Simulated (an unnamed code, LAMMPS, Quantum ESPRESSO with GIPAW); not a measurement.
# Si14H2O29: from melt to NMR spectrum

Aim: build a small model, relax it by DFT, and compute the NMR parameters of every atom, sorted by its surroundings. The system is an amorphous hydroxylated silica of 45 atoms, Si14H2O29.

### 1. Melt and quench

A glass has no crystal structure to start from, so one is made by melting and cooling. A pair potential does this in seconds, where DFT would need days.

14 SiO2 and 1 Li2O are placed at random in a cube, melted at 3000 K and cooled at 100 K/ps under a pair potential with partial charges, then annealed from 600 K and put through a short minimisation. The parameters are a working set for making starting structures, not a validated force field for this composition.

glass.data

```
glass

45 atoms
3 atom types

0 8.6624 xlo xhi
0 8.6624 ylo yhi
0 8.6624 zlo zhi

Masses

1 28.085 # Si
2 6.940 # Li
3 15.999 # O

Atoms # charge

1 1 2.4000 5.3201 8.4876 3.2866
2 1 2.4000 4.1167 0.9169 6.0967
3 1 2.4000 0.7835 1.6219 1.9309
4 1 2.4000 4.6656 2.0270 0.1282
5 1 2.4000 7.1309 8.6283 7.5379
6 1 2.4000 1.7036 4.7186 6.9046
7 1 2.4000 6.5883 8.0249 1.1299
8 1 2.4000 7.6869 5.0047 0.3071
9 1 2.4000 1.5877 7.2368 6.2633
10 1 2.4000 2.9677 0.6507 3.7388
11 1 2.4000 6.1133 2.6148 3.5158
12 1 2.4000 0.6492 3.5462 1.7976
13 1 2.4000 0.5107 1.0408 0.1635
14 1 2.4000 7.9084 6.7833 8.1738
15 2 0.6000 4.2741 3.3934 3.7562
16 2 0.6000 5.1768 7.1547 8.1763
17 3 -1.2000 6.9060 5.9193 5.5650
18 3 -1.2000 0.8970 5.6839 1.1038
19 3 -1.2000 3.8123 4.4384 8.2410
20 3 -1.2000 3.3634 3.7011 1.3403
21 3 -1.2000 6.9357 5.8237 2.1332
22 3 -1.2000 6.5785 2.0507 1.7124
23 3 -1.2000 3.0354 6.9743 7.6591
24 3 -1.2000 8.4396 7.3900 5.7575
[... 18 lines left out ...]
43 3 -1.2000 2.6975 7.9258 4.7730
44 3 -1.2000 0.7734 0.5278 7.1166
45 3 -1.2000 2.9825 6.1010 3.6869
```

in.glass

```
units metal
atom_style charge
boundary p p p
read_data glass.data
pair_style hybrid/overlay coul/dsf 0.25 8.0 pedone 5.5
pair_coeff * * coul/dsf
pair_coeff 1 1 pedone 0 1 1 20 # Si-Si
pair_coeff 1 2 pedone 0 1 1 20 # Si-Li
pair_coeff 1 3 pedone 0.340554 2.0067 2.1 1 # Si-O
pair_coeff 2 2 pedone 0 1 1 20 # Li-Li
pair_coeff 2 3 pedone 0.001114 3.429506 2.68136 1 # Li-O
pair_coeff 3 3 pedone 0.042395 1.379316 3.618701 22 # O-O
neigh_modify every 1 delay 0 check yes one 4000
minimize 1e-6 1e-6 300 3000
reset_timestep 0
timestep 0.001
velocity all create 3000 5274 mom yes rot yes
thermo_style custom step temp pe press vol density
thermo 5000
fix 1 all nvt temp 3000 3000 0.1
run 20000
unfix 1
timestep 0.002
thermo 1125
dump 1 all custom 2700 quench.dump id type xs ys zs
dump_modify 1 sort id
fix 2 all nvt temp 3000 300 0.1
run 13500
unfix 2
undump 1
thermo 2500
fix 3 all npt temp 600 300 0.1 iso 1.0 1.0 1.0
run 15000
unfix 3
fix 4 all box/relax iso 0.0
minimize 1e-10 1e-8 2000 20000
write_dump all custom final.dump id type xs ys zs modify sort id
```

The run is started by

```console
> lmp -in in.glass -log none -nocite
```

Numbers of over 12 decimals in the logs are rounded to 6 here.

The program printed:

```text
LAMMPS
  orthogonal box = (0 0 0) to (8.6624 8.6624 8.6624)
  45 atoms
   Step          Temp          E_pair         E_mol          TotEng         Press
         0   0             -244.45183      0             -244.45183      255199.69
       139   0             -753.62099      0             -753.62099     -57273.989
Minimization stats:
  Stopping criterion = linesearch alpha is zero
  Energy initial, next-to-last, final =
     -244.451825450946  -753.620989808928  -753.620989808928
   Step          Temp          PotEng         Press          Volume        Density
         0   3000          -753.62099     -29236.252      650.00201      2.22522
      5000   2955.9314     -738.66127     -32609.692      650.00201      2.22522
     10000   2932.376      -735.53559     -31821.233      650.00201      2.22522
     15000   2754.3505     -739.91647      13401.527      650.00201      2.22522
     20000   3629.7499     -736.32207      24175.775      650.00201      2.22522
   Step          Temp          PotEng         Press          Volume        Density
     20000   3629.7499     -736.32207      24175.775      650.00201      2.22522
     20250   3594.9333     -736.85688     -36283.27       650.00201      2.22522
     21375   3084.3234     -736.80376      22585.585      650.00201      2.22522
     22500   2503.8468     -739.87562     -4778.791       650.00201      2.22522
     23625   2323.3278     -747.57531     -15683.75       650.00201      2.22522
     24750   2342.3708     -746.9108      -12689.782      650.00201      2.22522
     25875   2266.1669     -748.22319     -4594.477       650.00201      2.22522
     27000   1624.7582     -749.36219     -37738.74       650.00201      2.22522
     28125   1433.1194     -750.24277     -17417.67       650.00201      2.22522
     29250   962.6507      -751.19235     -33551.758      650.00201      2.22522
     30375   1180.3212     -753.40422     -11752.854      650.00201      2.22522
     31500   607.95869     -754.37598     -21714.989      650.00201      2.22522
     32625   534.84399     -755.61161     -13568.672      650.00201      2.22522
     33500   265.51719     -757.46772     -30564.282      650.00201      2.22522
   Step          Temp          PotEng         Press          Volume        Density
     33500   265.51719     -757.46772     -30564.282      650.00201      2.22522
     35000   566.50434     -755.49279      20682.748      625.06505      2.3139951
     37500   438.81498     -756.06489      4460.1334      597.53379      2.420612
     40000   488.05763     -756.53962      7144.8515      602.85749      2.3992362
     42500   402.66261     -756.68431      22237.616      591.31036      2.4460885
     45000   355.8714      -757.51499     -9193.1617      621.02115      2.3290632
     47500   313.48356     -757.73929      11913.275      608.47026      2.3771047
     48500   291.97031     -757.62835     -14568.455      628.82232      2.3001688
WARNING: Energy due to 1 extra global DOFs will be included in minimizer energies
   Step          Temp          PotEng         Press          Volume        Density
     48500   291.97031     -757.62835     -14568.455      628.82232      2.3001688
     48630   291.97031     -759.09459      2984.0557      619.47245      2.3348859
Minimization stats:
  Stopping criterion = energy tolerance
  Energy initial, next-to-last, final =
     -757.628346982608  -759.094587596358  -759.094587641086
```

After the quench: 2 Li replaced by H on a nearby anion, under-bonded ones first and one H each.

### 2. Relaxing the model

Shieldings move by ppm for hundredths of an ångström, so the atoms must first be relaxed by DFT. Cell and atoms are free. D3 dispersion is added for the weak contacts.

This step: DFT, PBE-D3(BJ), plane waves, PAW, scalar-relativistic, relaxation; PAW set soft_1 (unnamed code).

input.yaml

```yaml
crystal:
  lattice:
    - [8.5245997778, 0.0, 0.0]
    - [0.0, 8.5245997778, 0.0]
    - [0.0, 0.0, 8.5245997778]
  atoms:
    - { symbol: Si, position: [0.221727, 0.099355, 0.526799] }
    - { symbol: Si, position: [0.360313, 0.418829, 0.683512] }
    - { symbol: Si, position: [0.203974, 0.361308, 0.0171] }
    - { symbol: Si, position: [0.249065, 0.037843, 0.168171] }
    - { symbol: Si, position: [0.842114, 0.088265, 0.521339] }
    - { symbol: Si, position: [0.105013, 0.598783, 0.277372] }
    - { symbol: Si, position: [0.512696, 0.825603, 0.03433] }
    - { symbol: Si, position: [0.833569, 0.345359, 0.019265] }
    - { symbol: Si, position: [0.988121, 0.839671, 0.046543] }
    - { symbol: Si, position: [0.679538, 0.780565, 0.365534] }
    - { symbol: Si, position: [0.822607, 0.429915, 0.380761] }
    - { symbol: Si, position: [0.335594, 0.76286, 0.510667] }
    - { symbol: Si, position: [0.726363, 0.028848, 0.868208] }
    - { symbol: Si, position: [0.645293, 0.572074, 0.806798] }
    - { symbol: H, position: [0.19464, 0.719813, 0.886869] }
    - { symbol: H, position: [0.846619, 0.718097, 0.718824] }
    - { symbol: O, position: [0.545835, 0.433875, 0.715534] }
    - { symbol: O, position: [0.205554, 0.493683, 0.155359] }
    - { symbol: O, position: [0.019538, 0.335533, 0.989852] }
    - { symbol: O, position: [0.277944, 0.198773, 0.073567] }
    - { symbol: O, position: [0.558609, 0.965247, 0.914933] }
    - { symbol: O, position: [0.804386, 0.370352, 0.201629] }
    - { symbol: O, position: [0.840077, 0.90418, 0.956216] }
    - { symbol: O, position: [0.737007, 0.686988, 0.703538] }
    - { symbol: O, position: [0.279351, 0.925813, 0.593262] }
    - { symbol: O, position: [0.070312, 0.986939, 0.136623] }
    - { symbol: O, position: [0.628114, 0.797656, 0.179503] }
    - { symbol: O, position: [0.293725, 0.263676, 0.596791] }
    - { symbol: O, position: [0.27564, 0.082214, 0.347024] }
    - { symbol: O, position: [0.755787, 0.191451, 0.953386] }
    - { symbol: O, position: [0.761213, 0.48899, 0.92589] }
    - { symbol: O, position: [0.009645, 0.481035, 0.391378] }
    - { symbol: O, position: [0.737132, 0.598628, 0.390333] }
    - { symbol: O, position: [0.352069, 0.890039, 0.109375] }
    - { symbol: O, position: [0.791757, 0.269766, 0.477709] }
    - { symbol: O, position: [0.979989, 0.703713, 0.179309] }
    - { symbol: O, position: [0.032744, 0.096096, 0.531891] }
    - { symbol: O, position: [0.212587, 0.717596, 0.372988] }
    - { symbol: O, position: [0.327957, 0.598739, 0.614411] }
    - { symbol: O, position: [0.514859, 0.67224, 0.919453] }
    - { symbol: O, position: [0.093948, 0.769967, 0.910572] }
    - { symbol: O, position: [0.280526, 0.419381, 0.856794] }
    - { symbol: O, position: [0.784874, 0.938857, 0.410287] }
    - { symbol: O, position: [0.773354, 0.047834, 0.690387] }
    - { symbol: O, position: [0.508541, 0.790249, 0.44966] }
  symmetry: { detect: false }
kpoints:
  mp_grid: { grid: [2, 2, 2] }
scf:
  occupations: { method: fermi_dirac, width: 0.05 }
hamiltonian:
  xc: pbe
  dispersion: d3bj
  pseudopotentials: { kind: paw, paw: { folder: soft_1 } }
output:
  forces: true
  stress: true
relax:
  f_tol: 0.04
  max_steps: 150
  escape_saddle: false
  cell: { stress_tol: 0.4, fix: [] }
```

The run is started by

```console
> dft run input.yaml --threads 4 --pin off --max-ram 16384MiB --backend cpu --events-out ev --progress --plain --runs-dir out
```

The program printed:

```text
Engine: dft, aarch64-unknown-linux-gnu
Pseudopotentials: kind: paw
Pseudopotential: Si, paw, valence charge 4, recommended cutoff 420 eV (normal), soft_1/Si.paw
Pseudopotential: H, paw, valence charge 1, recommended cutoff 420 eV (normal), soft_1/H.paw
Pseudopotential: O, paw, valence charge 6, recommended cutoff 420 eV (normal), soft_1/O.paw
Functional definition: PBE
  parameter kappa = 0.804
  parameter beta = 0.066725
  exchange = pbe_x(kappa = kappa, mu = beta*pi^2/3)
  correlation = pbe_c(beta = beta)
Crystal: 45 atoms, lattice volume = 619.472 Å³
Basis set: ecut = 420 eV, 12053 PW (Γ), exchange–correlation on 120×120×120 points (8 copies of the dense FFT grid, shifted against one another)
Bands: 161, of which v1, the nominal top of the filled ones, is band 116 counted from 1 (115 counted from 0)
Symmetry: 1 space group operations
k-points: 8
Non-local potential: Si, projectors of the file, l = 0: 2, l = 1: 2, l = 2: 1
Non-local potential: H, projectors of the file, l = 0: 2, l = 1: 1
Non-local potential: O, projectors of the file, l = 0: 2, l = 1: 2, l = 2: 1
PAW form: soft (Blöchl's): semilocal exchange-correlation on the pseudo side does not see the compensation charge
PAW one-centre angular grid: Si, 110 points (default); XC on 64 Gauss nodes
PAW one-centre angular grid: H, 110 points (default); XC on 64 Gauss nodes
PAW one-centre angular grid: O, 110 points (default); XC on 64 Gauss nodes
Initial density: superposition of atomic densities (chi_scale 0.1, normalization cell, long waves kept (reshape's long-wave potential 0.03 eV rms))
Initial wavefunctions: pseudopotential atomic-orbital guess
Functional: x = pbe(κ = 0.804, μ = 0.219515), c = pbe(β = 0.066725)
SCF iter   1: F=—  HF=-25464.126055 eV  |F-HF|=—  |Δ(HF+E_count)|=         —  Δρ=1.30e-1  dr2=9.46e1  ethr=3.10e-3  ⟨swp⟩=6.0  Hψ=5799  notcnv=0  defer=145
preconditioner: auto → Resta (q_TF=auto, 2.316 Å⁻¹)  ε∞=2.6  [insulator: Δε(μ)=6.854 eV  Ē_g=17.998 eV  σ=0.050 eV  W_gap=1.00  n_scr=122 (ndim 8)  ℏωp=22.7 eV  f_vac=0.122  D(μ)=0.00/eV (n_scr^D=0)  ε∞_Penn≈2.6]
SCF iter   2: F=—  HF=-25437.606098 eV  |F-HF|=—  |Δ(HF+E_count)|=    2.65e1  Δρ=4.28e-2  dr2=5.10e0  ethr=3.10e-3  ⟨swp⟩=3.1  Hψ=3131  notcnv=0  defer=321
SCF iter   3: F=—  HF=-25437.049975 eV  |F-HF|=—  |Δ(HF+E_count)|=   5.56e-1  Δρ=2.11e-2  dr2=1.65e0  ethr=2.20e-3  ⟨swp⟩=2.1  Hψ=1271  notcnv=0  defer=321
SCF iter   4: F=—  HF=-25437.034238 eV  |F-HF|=—  |Δ(HF+E_count)|=   1.57e-2  Δρ=3.24e-3  dr2=5.32e-2  ethr=7.12e-4  ⟨swp⟩=3.9  Hψ=1959  notcnv=0  defer=321
SCF iter   5: F=—  HF=-25437.041122 eV  |F-HF|=—  |Δ(HF+E_count)|=   6.88e-3  Δρ=1.57e-3  dr2=1.31e-2  ethr=2.29e-5  ⟨swp⟩=2.1  Hψ=2059  notcnv=0  defer=321
SCF iter   6: F=—  HF=-25437.045850 eV  |F-HF|=—  |Δ(HF+E_count)|=   4.73e-3  Δρ=4.83e-4  dr2=1.60e-3  ethr=5.63e-6  ⟨swp⟩=2.0  Hψ=1833  notcnv=0  defer=321
SCF iter   7: F=—  HF=-25437.046484 eV  |F-HF|=—  |Δ(HF+E_count)|=   6.34e-4  Δρ=2.28e-4  dr2=3.10e-4  ethr=6.88e-7  ⟨swp⟩=2.0  Hψ=1792  notcnv=0  defer=321
SCF iter   8: F=—  HF=-25437.046448 eV  |F-HF|=—  |Δ(HF+E_count)|=   3.61e-5  Δρ=6.63e-5  dr2=3.32e-5  ethr=1.34e-7  ⟨swp⟩=2.0  Hψ=1786  notcnv=0  defer=321
SCF iter   9: F=—  HF=-25437.046015 eV  |F-HF|=—  |Δ(HF+E_count)|=   4.33e-4  Δρ=2.05e-5  dr2=2.08e-6  ethr=1.43e-8  ⟨swp⟩=2.0  Hψ=2014  notcnv=0  defer=321
SCF iter  10: F=—  HF=-25437.046015 eV  |F-HF|=—  |Δ(HF+E_count)|=   2.84e-7  Δρ=1.19e-5  dr2=6.63e-7  ethr=8.95e-10  ⟨swp⟩=3.2  Hψ=2243  notcnv=0  defer=321
SCF iter  11: F=-25437.046015 eV  HF=-25437.046015 eV  |F-HF|=2.27e-9  |Δ(HF+E_count)|=   9.27e-8  Δρ=2.35e-6  dr2=4.39e-8  ethr=4.31e-11  ⟨swp⟩=3.6  Hψ=5074  notcnv=0
SCF 1 converged in 11 iterations: F = -25437.046015 eV  dr2 = 4.39e-8
[... from here on, the SCF cycles and remarks between the steps are left out, and one step in 2 is shown ...]
[...]
--- Per-component energies (eV) ---
  E_band       = -1254.232814
  E_kinetic    = 5631.187888
  E_local      = -16666.927078  (includes V_loc(G=0)·N_el)
  E_nonlocal   = 1824.636710
  E_hartree    = 6320.745619
  E_xc         = -2900.954370
  E_vxc        = -3363.333089  (∫ρ·V_xc dr)
  E_paw        = -11914.193299  (= ΣΔE_a)
  E_vpaw       = -1321.312943  (= ΣTr[D̂ρ^β])
  E_aug_tail   = 0.022114  (compensation charges beyond the density's cutoff)
  E_ewald      = -7729.339560
  E_disp       = -5.479180  (pairwise vdW)
  E_smearing   = -0.000000  (= −TS)
  E_closure    = 0.000000  (closes the sum)
  Σ components = -25440.301155   (vs F -25440.301155, Δ=0.00e0)
--- Forces (eV/Å), atoms counted from 1 ---
  atom   1  Si     0.00362672    -0.00059061     0.00037305
  atom   2  Si     0.00011090    -0.00418992     0.00413978
  atom   3  Si    -0.00239016     0.00503135    -0.00410381
  atom   4  Si     0.00069323     0.00353845     0.00002033
  atom   5  Si    -0.00037013     0.00240264     0.00099096
  atom   6  Si     0.00322570    -0.00829378    -0.00160790
  atom   7  Si     0.00778632    -0.00301255    -0.00175645
  atom   8  Si    -0.00075526     0.00807119    -0.00232307
  atom   9  Si    -0.02193361     0.01147269     0.00753049
  atom  10  Si     0.00452870     0.00115348    -0.00635450
  atom  11  Si     0.00257283     0.00240399     0.00291964
  atom  12  Si     0.00121147     0.00445219     0.00136757
  atom  13  Si    -0.00042547    -0.00750687    -0.00697470
  atom  14  Si    -0.00141916    -0.01073906     0.01933296
[...]
atom  41  O      0.00524385     0.00021145    -0.01310433
  atom  42  O     -0.00229599     0.00280784     0.00332574
  atom  43  O     -0.00549484    -0.00305775    -0.00202569
  atom  44  O      0.00267341     0.00239163    -0.00089185
  atom  45  O      0.00714163    -0.00208438     0.00002129
  max |Σ_I F_I| component: 3.27e-5 eV/Å
--- Stress (GPa, compression-positive) ---
        0.169646       0.012717      -0.024536
        0.012720      -0.144860      -0.022904
       -0.024541      -0.022891       0.154223
  P = ⅓ Tr σ = 0.0597 GPa (0.597 kbar)
--- Relaxed structure (22 steps of the walk, 21 accepted, 1 SCFs on fresh bases) ---
  F+E_penalty+E_count = -25440.30115537 eV   max|allowed force component| = 2.193e-2 eV/Å   (the final SCF, on the basis selected at the relaxed cell)
  cell:  # Å, volume = 612.9625 Å³
    - [8.737048, 0.027351, -0.015454]
    - [0.027351, 8.038387, -0.030708]
    - [-0.015454, -0.030708, 8.727945]
  atoms:
    - { symbol: Si, position: [0.209534, 0.103975, 0.514164] }
    - { symbol: Si, position: [0.339252, 0.423062, 0.700676] }
    - { symbol: Si, position: [0.203438, 0.368067, 0.023043] }
    - { symbol: Si, position: [0.258622, 0.045723, 0.157525] }
    - { symbol: Si, position: [0.838885, 0.110671, 0.539134] }
    - { symbol: Si, position: [0.120246, 0.598419, 0.262045] }
    - { symbol: Si, position: [0.531439, 0.822828, 0.049160] }
    - { symbol: Si, position: [0.836883, 0.345150, 0.035940] }
    - { symbol: Si, position: [1.029027, 0.828803, 0.013157] }
    - { symbol: Si, position: [0.671802, 0.801905, 0.369194] }
    - { symbol: Si, position: [0.835190, 0.450075, 0.369682] }
    - { symbol: Si, position: [0.330777, 0.762876, 0.505301] }
    - { symbol: Si, position: [0.750923, 0.015971, 0.882422] }
    - { symbol: Si, position: [0.619943, 0.548802, 0.836299] }
    - { symbol: H, position: [0.178775, 0.662387, 0.864002] }
    - { symbol: H, position: [0.718550, 0.647790, 0.621214] }
    - { symbol: O, position: [0.515860, 0.400030, 0.758187] }
    - { symbol: O, position: [0.248446, 0.497766, 0.160965] }
    - { symbol: O, position: [0.021600, 0.334810, 1.034501] }
    - { symbol: O, position: [0.305007, 0.200363, 0.045914] }
    - { symbol: O, position: [0.578695, 0.948866, 0.912284] }
    - { symbol: O, position: [0.770625, 0.408953, 0.199942] }
    - { symbol: O, position: [0.872921, 0.868561, 0.920463] }
    - { symbol: O, position: [0.665101, 0.689182, 0.712470] }
    - { symbol: O, position: [0.281176, 0.935572, 0.591329] }
    - { symbol: O, position: [0.085813, 0.991376, 0.110413] }
    - { symbol: O, position: [0.662584, 0.812566, 0.183963] }
    - { symbol: O, position: [0.282085, 0.266853, 0.598809] }
    - { symbol: O, position: [0.259617, 0.111831, 0.334309] }
    - { symbol: O, position: [0.771301, 0.161239, 1.010021] }
[...]
- { symbol: O, position: [0.161226, 0.778811, 0.891520] }
    - { symbol: O, position: [0.230468, 0.444424, 0.852707] }
    - { symbol: O, position: [0.764213, 0.964275, 0.432068] }
    - { symbol: O, position: [0.775642, 0.088661, 0.711876] }
    - { symbol: O, position: [0.500210, 0.788912, 0.436332] }
[key lines of the parts left out:]
SCF converged after 4 iterations
Free energy (F): -25440.301155 eV
Fermi energy:    4.294469 eV
```

It took 5.4 min on 4 threads of Arm Neoverse V1, shared host; peak memory 2.3 GiB; 21 min of CPU time.

(Continued in part 2 of 3.)

[Banner, clock, file and message-heading lines were taken out of the pw.x and gipaw.x logs.]

[Logs are printed without paths, hosts, clocks, repeated set-up lines and the standing remarks that a program may print on its own settings, such as how far it seeks lower states.]

[Hosts, paths, dates, database ids (printed as entryN), source tags and the programs' standing remarks are cut or masked in the printed files.]

[Where a shifted k mesh is named, it is that of the shielding runs; field gradients and relaxations by the unnamed code can have run on the unshifted mesh.]

[This study's Quantum ESPRESSO runs used a patched development version (8.0dev).]
